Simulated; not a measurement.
**Ti chain started as a dimerised line: one chain at several levels of theory**

How many channels does the Ti chain started as a dimerised line carry, and how sure is the answer?

Program: an electronic-structure code. Level of theory: DFT PBE, plane waves, PAW; relaxation of a chain's period, in the first sound run; inputs show where later runs differ. Results are calculated unless marked as measured.

## Step 1: Set-up

The cell holds 2 atoms: 2 Ti. Cell: a = 7.500 Å, b = 7.500 Å, c = 6.080 Å, α = 90.0°, β = 90.0°, γ = 90.0°. Vacuum lies along a and b. The structure's axis is c.

## Step 2: The relaxed wire, level PBE, cutoff 420 eV

Band widths follow the bond lengths, so the chain is relaxed first. The atoms and the third cell vector are free; the box across stays fixed as vacuum. Moments are seeded so that a magnetic state can form if it lies lower. A Fermi-Dirac smearing is set since the result may be a metal. The pressure printed is a third of the stress's trace over the whole box, vacuum included; only the stress along the axis is relaxed.

The input, input.yaml:

```yaml
crystal:
  lattice:
    - [7.5, 0.0, 0.0]
    - [0.0, 7.5, 0.0]
    - [0.0, 0.0, 6.08]
  atoms:
    - { symbol: Ti, position: [0.5, 0.5, 0.0], spin: 2.0 }
    - { symbol: Ti, position: [0.5, 0.5, 0.45], spin: 2.0 }
magnetization:
  spin_polarized: true
kpoints:
  mp_grid: { grid: [1, 1, 14] }
scf:
  occupations: { method: fermi_dirac, width: 0.05 }
hamiltonian:
  xc: pbe
relax:
  cell: { fix: [a, b, alpha, beta, gamma] }
  max_steps: 60
```

Run with:

```console
$ dft run input.yaml --threads 4 --pin off --max-ram 8192MiB --backend cpu --events-out ev --progress --plain --runs-dir out
```

Numbers of over 12 decimals in the logs are rounded to 6 here.

The log of the run:

```text
Engine: dft, x86_64-unknown-linux-gnu
Pseudopotentials: kind: paw
Pseudopotential: Ti, paw, valence charge 12, recommended cutoff 420 eV (normal), Ti.paw
Functional definition: PBE
  parameter kappa = 0.804
  parameter beta = 0.066725
  exchange = pbe_x(kappa = kappa, mu = beta*pi^2/3)
  correlation = pbe_c(beta = beta)
Crystal: 2 atoms, lattice volume = 342.000 Å³
Basis set: ecut = 420 eV, 6669 PW (Γ), exchange–correlation on 108×108×90 points (8 copies of the dense FFT grid, shifted against one another)
Bands: 18, of which v1, the nominal top of the filled ones, is band 12 counted from 1 (11 counted from 0)
Symmetry: 16 space group operations
Space group: P4/mmm (ITA 123), of the structure as read, at distance tolerance 7.0e-5 Å
Magnetic group: BNS 123.339 (UNI 999), of the structure as read, at distance tolerance 7.0e-5 Å
k-points: 8 of 14
Non-local potential: Ti, projectors of the file, l = 0: 3, l = 1: 2, l = 2: 3, l = 3: 1
PAW form: soft (Blöchl's): semilocal exchange-correlation on the pseudo side does not see the compensation charge
PAW one-centre angular grid: Ti, 590 points (default); XC on 64 Gauss nodes
Initial density: superposition of atomic densities (neutral atoms: chi_scale 0, normalization atom)
Starting moments: Σ|m| = 4 μB on 2 of 2 sites
Initial wavefunctions: pseudopotential atomic-orbital guess
Functional: x = pbe(κ = 0.804, μ = 0.219515), c = pbe(β = 0.066725)
SCF iter   1: F=—  HF=-4991.189065 eV  |F-HF|=—  |Δ(HF+E_count)|=         —  Δρ=1.15e-2 (↑1.15e-2 ↓6.41e-3)  dr2=2.21e0  dr2_m=5.93e-2  M=4.914 μB ∫|m|=4.914 μB  β_m=0.30  ethr=3.10e-3  ⟨swp⟩=6.3  Hψ=3040  notcnv=0
Mixer restart at iter 1: flushing history
automatic band count: the SCF goes on with 22 bands, as 18 were too few: the levels above may hold too much charge
preconditioner: auto → Resta (q_TF=auto, 1.752 Å⁻¹)  ε∞=8.2  [insulator: Δε(μ)=0.115 eV  Ē_g=2.122 eV  σ=0.050 eV  W_gap=0.52  n_scr=30 (ndim 8)  ℏωp=5.7 eV  f_vac=0.557  D(μ)=7.88/eV (n_scr^D=46)  ε∞_Penn≈8.2  vacuum switching on, ρ_ref=3.3e-4 e/Å³]
spin=Collinear: Resta preconditioning applied to the charge; magnetization (m = ρ↑ − ρ↓) channel mixes plain (no charge-response kernel on spin).
SCF iter   2: F=—  HF=-4991.458901 eV  |F-HF|=—  |Δ(HF+E_count)|=   2.70e-1  Δρ=8.02e-3 (↑8.02e-3 ↓4.18e-3)  dr2=9.56e-1  dr2_m=4.83e-2  M=5.178 μB ∫|m|=5.178 μB  β_m=0.56  ethr=3.10e-3  ⟨swp⟩=2.4  Hψ=664  notcnv=0  defer=9
preconditioner: auto → LDOS  [metal: Δε(μ)=0.096 eV  Ē_g=2.123 eV  σ=0.050 eV  W_gap=0.40  n_scr=30 (ndim 8)  ℏωp=5.7 eV  f_vac=0.555  D(μ)=6.24/eV (n_scr^D=30)]
spin=Collinear: LDOS preconditioning applied to the charge; magnetization (m = ρ↑ − ρ↓) channel mixes plain (no charge-response kernel on spin).
SCF iter   3: F=—  HF=-4991.703248 eV  |F-HF|=—  |Δ(HF+E_count)|=   2.44e-1  Δρ=2.05e-3 (↑2.05e-3 ↓1.26e-3)  dr2=4.60e-2  dr2_m=5.15e-3  M=5.569 μB ∫|m|=5.569 μB  β_m=0.62  ethr=3.10e-3  ⟨swp⟩=2.2  Hψ=571  notcnv=0  defer=9
SCF iter   4: F=—  HF=-4991.733344 eV  |F-HF|=—  |Δ(HF+E_count)|=         —  Δρ=7.96e-4 (↑7.96e-4 ↓6.58e-4)  dr2=4.19e-3  dr2_m=1.08e-3  M=5.624 μB ∫|m|=5.624 μB  β_m=0.62  ethr=1.92e-4  ⟨swp⟩=2.2  Hψ=609  notcnv=0  defer=9
Mixer restart at iter 4: flushing history
SCF iter   5: F=—  HF=-4991.738006 eV  |F-HF|=—  |Δ(HF+E_count)|=   4.66e-3  Δρ=4.39e-4 (↑4.39e-4 ↓4.13e-4)  dr2=1.61e-3  dr2_m=3.87e-4  M=5.646 μB ∫|m|=5.646 μB  β_m=0.81  ethr=1.75e-5  ⟨swp⟩=2.2  Hψ=543  notcnv=0  defer=9
SCF iter   6: F=—  HF=-4991.741412 eV  |F-HF|=—  |Δ(HF+E_count)|=   3.41e-3  Δρ=2.60e-4 (↑2.60e-4 ↓1.66e-4)  dr2=4.53e-4  dr2_m=8.76e-5  M=5.672 μB ∫|m|=5.672 μB  β_m=0.74  ethr=6.71e-6  ⟨swp⟩=2.2  Hψ=612  notcnv=0  defer=11
SCF iter   7: F=—  HF=-4991.741852 eV  |F-HF|=—  |Δ(HF+E_count)|=   4.40e-4  Δρ=9.98e-5 (↑9.98e-5 ↓7.88e-5)  dr2=2.33e-5  dr2_m=2.01e-5  M=5.690 μB ∫|m|=5.690 μB  β_m=0.87  ethr=1.89e-6  ⟨swp⟩=2.6  Hψ=523  notcnv=0  defer=11
SCF iter   8: F=—  HF=-4991.742020 eV  |F-HF|=—  |Δ(HF+E_count)|=   1.68e-4  Δρ=3.77e-5 (↑3.77e-5 ↓3.34e-5)  dr2=4.84e-6  dr2_m=2.75e-6  M=5.699 μB ∫|m|=5.699 μB  β_m=0.93  ethr=9.71e-8  ⟨swp⟩=2.6  Hψ=618  notcnv=0  defer=11
SCF iter   9: F=—  HF=-4991.742052 eV  |F-HF|=—  |Δ(HF+E_count)|=   3.22e-5  Δρ=2.14e-5 (↑2.14e-5 ↓1.33e-5)  dr2=1.67e-6  dr2_m=6.45e-7  M=5.703 μB ∫|m|=5.703 μB  β_m=0.94  ethr=2.02e-8  ⟨swp⟩=2.9  Hψ=650  notcnv=0  defer=11
SCF iter  10: F=—  HF=-4991.742058 eV  |F-HF|=—  |Δ(HF+E_count)|=   5.50e-6  Δρ=6.73e-6 (↑6.73e-6 ↓3.48e-6)  dr2=2.63e-7  dr2_m=4.73e-8  M=5.705 μB ∫|m|=5.705 μB  β_m=0.97  ethr=6.97e-9  ⟨swp⟩=2.4  Hψ=622  notcnv=0  defer=11
SCF iter  11: F=-4991.742058 eV  HF=-4991.742058 eV  |F-HF|=1.34e-8  |Δ(HF+E_count)|=   3.32e-7  Δρ=2.51e-6 (↑2.51e-6 ↓1.37e-6)  dr2=1.18e-8  dr2_m=8.62e-9  M=5.706 μB ∫|m|=5.706 μB  ethr=4.17e-10  ⟨swp⟩=2.5  Hψ=1104  notcnv=0
SCF 1 converged in 11 iterations: F = -4991.742058 eV  dr2 = 1.18e-8
  greatest PAW one-centre occupation: 0.999 electrons in one spin orbital (limit 2), on the Ti atom at site 1 (counted from 0), in its partial waves of l = 0
relax step   1: F+E_penalty+E_count = -4991.74205792 eV  Δ(F+E_penalty+E_count) = +0.000e0 eV  max|allowed force component| = 9.596e-1 eV/Å  Δτ_max = 0.0000 Å  P = -0.921 GPa  Ω = 342.000 Å³  fix = [a, b, alpha, beta, gamma]  reactions: a -0.298, b -0.298 GPa  (11 SCF iters, dr2 threshold 1.00e-7 eV, accepted)
Crystal: 2 atoms, lattice volume = 329.984 Å³
Basis set: ecut = 420 eV, 6451 PW (Γ), exchange–correlation on 108×108×90 points (8 copies of the dense FFT grid, shifted against one another)
Bands: 22, of which v1, the nominal top of the filled ones, is band 12 counted from 1 (11 counted from 0)
Initial density: handed on by an earlier stage of this run
Starting moments: Σ|m| = 4 μB on 2 of 2 sites; this step starts from the density that it was given
Initial wavefunctions: those handed on with the density
iter 1 solved again at ethr=1.41e-4 eV; its pass at ethr=3.10e-3 eV (dr2=3.38e-2 eV) is discarded
SCF iter   1: F=—  HF=-4991.944814 eV  |F-HF|=—  |Δ(HF+E_count)|=         —  Δρ=2.33e-3 (↑2.33e-3 ↓1.23e-3)  dr2=3.53e-2  dr2_m=6.64e-3  M=5.623 μB ∫|m|=5.623 μB  β_m=0.30  ethr=1.41e-4  ⟨swp⟩=1.0  Hψ=1946  notcnv=0
preconditioner: auto → Resta (q_TF=auto, 1.763 Å⁻¹)  ε∞=6.5  [insulator: Δε(μ)=0.119 eV  Ē_g=2.466 eV  σ=0.050 eV  W_gap=0.53  n_scr=30 (ndim 8)  ℏωp=5.8 eV  f_vac=0.583  D(μ)=5.58/eV (n_scr^D=30)  ε∞_Penn≈6.5]
spin=Collinear: Resta preconditioning applied to the charge; magnetization (m = ρ↑ − ρ↓) channel mixes plain (no charge-response kernel on spin).
[...]
relax step   5: F+E_penalty+E_count = -4992.88578581 eV  Δ(F+E_penalty+E_count) = -1.850e-1 eV  max|allowed force component| = 8.968e-2 eV/Å  Δτ_max = 0.0059 Å  P = -0.392 GPa  Ω = 279.542 Å³  energy of the carried Pulay correction = +9.486e-4 eV  fix = [a, b, alpha, beta, gamma]  reactions: a -0.388, b -0.388 GPa  (11 SCF iters, dr2 threshold 2.00e-7 eV, accepted)
[...]
relax step   6: F+E_penalty+E_count = -4992.84200826 eV  Δ(F+E_penalty+E_count) = +4.378e-2 eV  max|allowed force component| = 6.379e-1 eV/Å  Δτ_max = 0.0849 Å  P = -0.034 GPa  Ω = 262.869 Å³  energy of the carried Pulay correction = +1.235e-3 eV  fix = [a, b, alpha, beta, gamma]  (10 SCF iters, dr2 threshold 2.00e-7 eV, rejected (line search))
[...]
relax step   7: F+E_penalty+E_count = -4992.89448455 eV  Δ(F+E_penalty+E_count) = -8.699e-3 eV  max|allowed force component| = 1.894e-2 eV/Å  Δτ_max = 0.0194 Å  P = -0.284 GPa  Ω = 274.910 Å³  energy of the carried Pulay correction = +1.027e-3 eV  fix = [a, b, alpha, beta, gamma]  reactions: a -0.393, b -0.393 GPa  (12 SCF iters, accepted)
[...]
relax step   8: F+E_penalty+E_count = -4992.89474082 eV  Δ(F+E_penalty+E_count) = -2.563e-4 eV  max|allowed force component| = 9.351e-4 eV/Å  Δτ_max = 0.0042 Å  P = -0.260 GPa  Ω = 273.940 Å³  energy of the carried Pulay correction = +1.043e-3 eV  fix = [a, b, alpha, beta, gamma]  reactions: a -0.394, b -0.394 GPa  (9 SCF iters, dr2 threshold 2.24e-8 eV, accepted)
Basis set: ecut = 420 eV, 5337 PW (Γ), exchange–correlation on 108×108×72 points (8 copies of the dense FFT grid, shifted against one another)
Initial wavefunctions: pseudopotential atomic-orbital guess (no wavefunctions were taken with the density)
iter 1 solved again at ethr=5.08e-7 eV; its pass at ethr=3.10e-3 eV (dr2=1.22e-4 eV) is discarded
SCF iter   1: F=—  HF=-4992.892855 eV  |F-HF|=—  |Δ(HF+E_count)|=         —  Δρ=6.34e-5 (↑6.34e-5 ↓5.27e-5)  dr2=2.20e-5  dr2_m=3.38e-7  M=0.628 μB ∫|m|=0.641 μB  β_m=0.65  ethr=5.08e-7  ⟨swp⟩=3.0  Hψ=2546  notcnv=0
preconditioner: auto → LDOS  [metal: Δε(μ)=0.046 eV  Ē_g=3.001 eV  σ=0.050 eV  W_gap=0.22  n_scr=8 (ndim 8)  ℏωp=6.3 eV  f_vac=0.602  D(μ)=4.23/eV (n_scr^D=18)]
spin=Collinear: LDOS preconditioning applied to the charge; magnetization (m = ρ↑ − ρ↓) channel mixes plain (no charge-response kernel on spin).
SCF iter   2: F=—  HF=-4992.892783 eV  |F-HF|=—  |Δ(HF+E_count)|=   7.20e-5  Δρ=3.02e-5 (↑2.46e-5 ↓3.02e-5)  dr2=8.10e-6  dr2_m=4.67e-8  M=0.629 μB ∫|m|=0.641 μB  β_m=0.53  ethr=9.19e-8  ⟨swp⟩=2.6  Hψ=520  notcnv=0
SCF iter   3: F=—  HF=-4992.892784 eV  |F-HF|=—  |Δ(HF+E_count)|=   1.50e-6  Δρ=1.67e-5 (↑8.52e-6 ↓1.67e-5)  dr2=1.79e-6  dr2_m=9.79e-8  M=0.630 μB ∫|m|=0.642 μB  β_m=0.77  ethr=3.37e-8  ⟨swp⟩=1.0  Hψ=352  notcnv=0
SCF iter   4: F=—  HF=-4992.892786 eV  |F-HF|=—  |Δ(HF+E_count)|=   2.01e-6  Δρ=4.49e-6 (↑2.54e-6 ↓4.49e-6)  dr2=1.83e-7  dr2_m=6.77e-9  M=0.630 μB ∫|m|=0.642 μB  β_m=0.75  ethr=7.47e-9  ⟨swp⟩=2.0  Hψ=409  notcnv=0
SCF iter   5: F=—  HF=-4992.892786 eV  |F-HF|=—  |Δ(HF+E_count)|=   6.05e-8  Δρ=1.76e-6 (↑1.76e-6 ↓1.70e-6)  dr2=1.21e-8  dr2_m=5.22e-9  M=0.630 μB ∫|m|=0.642 μB  β_m=0.71  ethr=7.61e-10  ⟨swp⟩=2.0  Hψ=483  notcnv=0
SCF iter   6: F=—  HF=-4992.892786 eV  |F-HF|=—  |Δ(HF+E_count)|=   2.11e-8  Δρ=1.04e-6 (↑8.14e-7 ↓1.04e-6)  dr2=1.97e-9  dr2_m=1.57e-9  M=0.630 μB ∫|m|=0.642 μB  β_m=0.86  ethr=5.06e-11  ⟨swp⟩=2.3  Hψ=489  notcnv=0
SCF iter   7: F=—  HF=-4992.892786 eV  |F-HF|=—  |Δ(HF+E_count)|=   2.70e-9  Δρ=5.60e-7 (↑5.60e-7 ↓2.87e-7)  dr2=1.78e-9  dr2_m=2.01e-10  M=0.630 μB ∫|m|=0.642 μB  β_m=0.75  ethr=8.20e-12  ⟨swp⟩=2.0  Hψ=533  notcnv=0
SCF iter   8: F=—  HF=-4992.892786 eV  |F-HF|=—  |Δ(HF+E_count)|=  1.99e-10  Δρ=1.71e-7 (↑1.71e-7 ↓1.33e-7)  dr2=7.84e-11  dr2_m=3.57e-11  M=0.630 μB ∫|m|=0.642 μB  β_m=0.87  ethr=7.42e-12  ⟨swp⟩=2.2  Hψ=466  notcnv=0
SCF iter   9: F=—  HF=-4992.892786 eV  |F-HF|=—  |Δ(HF+E_count)|=  2.06e-10  Δρ=2.66e-8 (↑2.66e-8 ↓2.65e-8)  dr2=6.75e-12  dr2_m=5.21e-13  M=0.630 μB ∫|m|=0.642 μB  β_m=0.78  ethr=1.00e-12  ⟨swp⟩=2.2  Hψ=532  notcnv=0
SCF iter  10: F=-4992.892786 eV  HF=-4992.892786 eV  |F-HF|=4.55e-12  |Δ(HF+E_count)|=  4.55e-12  Δρ=1.82e-8 (↑1.47e-8 ↓1.82e-8)  dr2=4.77e-13  dr2_m=5.60e-13  M=0.630 μB ∫|m|=0.642 μB  ethr=1.00e-12  ⟨swp⟩=4.2  Hψ=1225  notcnv=0
SCF 9 converged in 10 iterations: F = -4992.892786 eV  dr2 = 4.77e-13
relax step   9: F+E_penalty+E_count = -4992.89278621 eV  Δ(F+E_penalty+E_count) = +1.955e-3 eV  max|allowed force component| = 3.744e-3 eV/Å  Δτ_max = 0.0000 Å  P = -0.255 GPa  Ω = 273.940 Å³  fix = [a, b, alpha, beta, gamma]  reactions: a -0.389, b -0.389 GPa  stress off target by 1.33e-2 GPa on what of the cell is left free  SCF on the basis re-selected at this cell (its energy is not comparable with the rows above)  (10 SCF iters)
basis re-selected at this cell: Δ(F+E_penalty+E_count) = +1.955e-3 eV, ΔP = +0.005 GPa vs the last step (what re-selecting the basis moved, of the pressure what is left beyond the Pulay correction that the steps carried, after the strain that the cell walked since its last selection, with what the two solves' SCF thresholds leave and, on support functions, any second-order correction that the steps lacked; it is no measure of the basis error at this ecutwfc). The dense FFT grid was sized anew with the basis: this SCF ran on 54×54×36 points, the steps before it on 54×54×45, so part of this shift can come from that change (see relax.cell in the input reference). [rest of the remark cut]
SCF converged after 10 iterations
Magnetization: 0.6296 μB (12.3148 up, 11.6852 down)
Absolute magnetization: 0.6415 μB (∫|ρ↑−ρ↓|, with the PAW one-centre terms)
Spin contamination: 0.0031 ħ² per cell (⟨S²⟩ above its minimum at these occupations)
Per-site moments (μB) at R_I (Å): [(0.108914, 0.783173), (0.108914, 0.783173)]
Free energy (F): -4992.892786 eV
Harris-Foulkes:  -4992.892786 eV  (|F-HF|=4.55e-12)
Internal energy: -4992.856982 eV  (E = F + TS)
E sigma→0 (E₀):  -4992.874884 eV
Entropy (-TS):   -0.035804 eV (-17.902 meV/atom)
Fermi energy:    -1.357383 eV
--- Per-component energies (eV) ---
  E_band       = -655.709805
  E_kinetic    = 550.828447
  E_local      = -5068.611325  (includes V_loc(G=0)·N_el)
  E_nonlocal   = 26.857514
  E_hartree    = 2212.524940
  E_xc         = -190.059596
  E_vxc        = -237.183752  (∫ρ·V_xc dr)
  E_paw        = -2102.088318  (= ΣΔE_a)
  E_vpaw       = -352.650802  (= ΣTr[D̂ρ^β])
  E_aug_tail   = 0.000254  (compensation charges beyond the density's cutoff)
  E_ewald      = -422.308899
  E_smearing   = -0.035804  (= −TS)
  E_closure    = -0.000000  (closes the sum)
  Σ components = -4992.892786   (vs F -4992.892786, Δ=0.00e0)
--- Forces (eV/Å), atoms counted from 1 ---
  atom   1  Ti     0.00000000     0.00000000    -0.00374392
  atom   2  Ti     0.00000000     0.00000000     0.00374392
  max |Σ_I F_I| component: 4.34e-19 eV/Å
--- Stress (GPa, compression-positive) ---
       -0.388641       0.000000       0.000000
        0.000000      -0.388641       0.000000
        0.000000       0.000000       0.013298
  P = ⅓ Tr σ = -0.2547 GPa (-2.547 kbar)
--- Relaxed structure (8 steps of the walk, 7 accepted, 1 SCFs on fresh bases) ---
  F+E_penalty+E_count = -4992.89278621 eV   max|allowed force component| = 3.744e-3 eV/Å   (the final SCF, on the basis selected at the relaxed cell)
  cell:  # Å, volume = 273.9396 Å³
    - [7.5, 0.0, 0.0]
    - [0.0, 7.5, 0.0]
    - [0.0, 0.0, 4.870037]
  atoms:
    - { symbol: Ti, position: [0.5, 0.5, 0.030073] }
    - { symbol: Ti, position: [0.5, 0.5, 0.419927] }
```

Run time: 48 s. Hardware: 4 threads of AMD EPYC 9R14 (Zen 4), shared host; peak memory 0.72 GiB.

Step by step:

```
step  energy less that of the first step (eV)  largest force component (eV/Å)  pressure (GPa)  volume (Å³)
   1                                   0.0000                          0.9596           -0.92       342.00
   2                                  -0.2059                          0.7327           -0.71       329.98
   3                                  -0.4638                          0.2096           -0.64       313.37
   4                                  -0.9587                          1.4193           -1.22       296.64
   5                                  -1.1437                          0.0897           -0.39       279.54
   6                                  -1.0999                          0.6379           -0.03       262.87
   7                                  -1.1524                          0.0189           -0.28       274.91
   8                                  -1.1527                          0.0009           -0.26       273.94
  9*                                  -1.1507                          0.0037           -0.25       273.94
```

Relaxation steps marked * repeat the geometry before them on a plane-wave basis chosen anew for their cell, so energy and pressure can jump there. Relaxation step 6 was tried and not accepted.

Forces are held to the 16 operations that the run works with; a distortion that breaks them can't arise in this run.

```
cell as run  before  after   change
      c (Å)   6.080  4.870  -19.9 %
```

The atoms that moved most (Å, along periodic axes as changes of fractional coordinates times the final cell, across vacuum about the mean position):

```
atom     dx     dy      dz  length
 Ti1  0.000  0.000   0.146   0.146
 Ti2  0.000  0.000  -0.146   0.146
```

The relaxed structure:

```xyz
2
Lattice="7.5000 0.0000 0.0000 0.0000 7.5000 0.0000 0.0000 0.0000 4.8700" Properties=species:S:1:pos:R:3
Ti    3.7500    3.7500    0.1465
Ti    3.7500    3.7500    2.0451
```

Numbers from this step:

```yaml
energy_at_zero_smearing: -4992.8749 eV
total_moment: 0.6296 μB
absolute_moment: 0.6415 μB
cell_length_along_the_wire: 4.870 Å
```

Site moment by atom:

```
atom  site moment (μB)
 Ti1             0.109
 Ti2             0.109
```

The cell's length comes to 4.870 Å with an absolute moment of 0.64 μB a cell. That is -20 % against the start, more than a small adjustment.

[end of part 1 of 4]

[Logs are printed without paths, hosts, clocks, repeated set-up lines and the standing remarks that a program may print on its own settings, such as how far it seeks lower states.]

[Hosts, paths, dates, database ids (printed as entryN), source tags and the programs' standing remarks are cut or masked in the printed files.]
